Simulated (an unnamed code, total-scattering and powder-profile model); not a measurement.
# Reading a pair distribution function

The sample is crystalline Mg4SeS3. Simulated PDF in the usual small-box form: Gaussian pair peaks weighted by bi bj/⟨b⟩² (atomic numbers for X-rays), the baseline −4πρ₀r, resolution damping and a Fourier cut at Qmax. Settings: X-ray weights (bi = Z), Uiso Se 0.0037, S 0.0052, Mg 0.006 Å², Qmax 30 Å⁻¹, Qdamp 0.045 Å⁻¹, Qbroad 0.017 Å⁻¹, δ₂ 2 Å², r up to 20.0 Å.

```text
 0.90  -0.47   1.00  -0.53   1.10  -0.57   1.20  -0.63
 1.30  -0.68   1.40  -0.73   1.50  -0.78   1.60  -0.84
 1.70  -0.89   1.80  -0.94   1.90  -0.99   2.00  -1.04
 2.10  -1.10   2.20  -1.11   2.30  -0.67   2.40   1.85
 2.50   4.58   2.60   2.81   2.70  -0.44   2.80  -1.38
 2.90  -1.52   3.00  -1.54   3.10  -1.62   3.20  -1.64
 3.30  -1.72   3.40  -1.74   3.50  -1.83   3.60  -1.84
 3.70  -1.91   3.80  -1.59   3.90   0.40   4.00   5.98
 4.10   9.55   4.20   4.62   4.30  -0.57   4.40  -1.95
 4.50  -1.87   4.60  -0.35   4.70   3.12   4.80   5.45
 4.90   2.55   5.00  -1.05   5.10  -2.27   5.20  -2.62
 5.30  -2.67   5.40  -2.70   5.50  -2.47   5.60  -1.77
 5.70   0.40   5.80   1.22   5.90  -1.02   6.00  -2.24
 6.10  -1.40   6.20   1.01   6.30   2.44   6.40   0.59
 6.50  -1.95   6.60  -3.01   6.70  -3.21   6.80  -2.50
 6.90   0.13   7.00   5.59   7.10   7.86   7.20   3.14
 7.30  -0.41   7.40   0.83   7.50   2.56   7.60   0.70
 7.70  -2.28   7.80  -3.48   7.90  -3.39   8.00  -2.06
 8.10   0.47   8.20   1.21   8.30  -0.37   8.40   0.64
 8.50   3.46   8.60   2.88   8.70  -0.93   8.80  -3.20
 8.90  -2.81   9.00   0.59   9.10   4.71   9.20   3.44
 9.30  -0.41   9.40  -1.04   9.50  -1.20   9.60  -2.69
 9.70  -3.93   9.80  -3.92   9.90  -2.83  10.00  -1.87
10.10  -1.43  10.20   0.17  10.30   1.81  10.40  -0.09
10.50  -2.62  10.60  -1.11  10.70   5.11  10.80   9.45
10.90   7.10  11.00   4.82  11.10   4.12  11.20   0.23
11.30  -3.54  11.40  -4.25  11.50  -3.13  11.60  -2.81
11.70  -2.90  11.80  -2.53
```
(pairs of r in Å and G in Å⁻²)

Q: Which pairs make the first peaks, at what distances and how many?

| maximum (Å) | G (Å⁻²) | heaviest pairs near it |
| --- | --- | --- |
| 2.51 | 4.6 | S–Mg 2.476 Å, 4 per S on average; Se–Mg 2.570 Å, 4 per Se on average |
| 4.09 | 9.6 | Se–S 4.139 Å, 8 per Se on average; Se–Se 4.084 Å, 4 per Se on average; S–S 4.019 to 4.084 Å, 9.3 per S on average |

Weights bi bj/⟨b⟩² an atom pair: Se–Se 4.38, Se–S 2.06, Se–Mg 1.55, S–S 0.97, S–Mg 0.73, Mg–Mg 0.55.

Below the shortest distance G follows −4πρ₀r with ρ₀ = 0.0416 Å⁻³, a slope of -0.523 Å⁻³. The cut at Qmax adds ripples of period 2π/Qmax = 0.21 Å.

The structure:

Space group P-4m2 (no. 115), a = 4.0840 Å, c = 11.5209 Å.

```csv
site,atom,x,y,z
1d,Se,0,0,1/2
2f,S,1/2,1/2,0.7574
1a,S,0,0,0
2g,Mg,0,1/2,0.8788
2g,Mg,0,1/2,0.3646
```

The structure is made up (other elements in a known structure type) and was relaxed with DFT (PBE) in that symmetry; it need not be stable.

Run time: 24 s on 4 threads of Arm Neoverse V1, shared host (unnamed code, cell relaxation, PBE, Mg4SeS3, 8 atoms, k-mesh 6×6×3, cutoff 420 eV).

[Logs are printed without paths, hosts, clocks, repeated set-up lines and the standing remarks that a program may print on its own settings, such as how far it seeks lower states.]

[A formula made up here can match a known compound.]
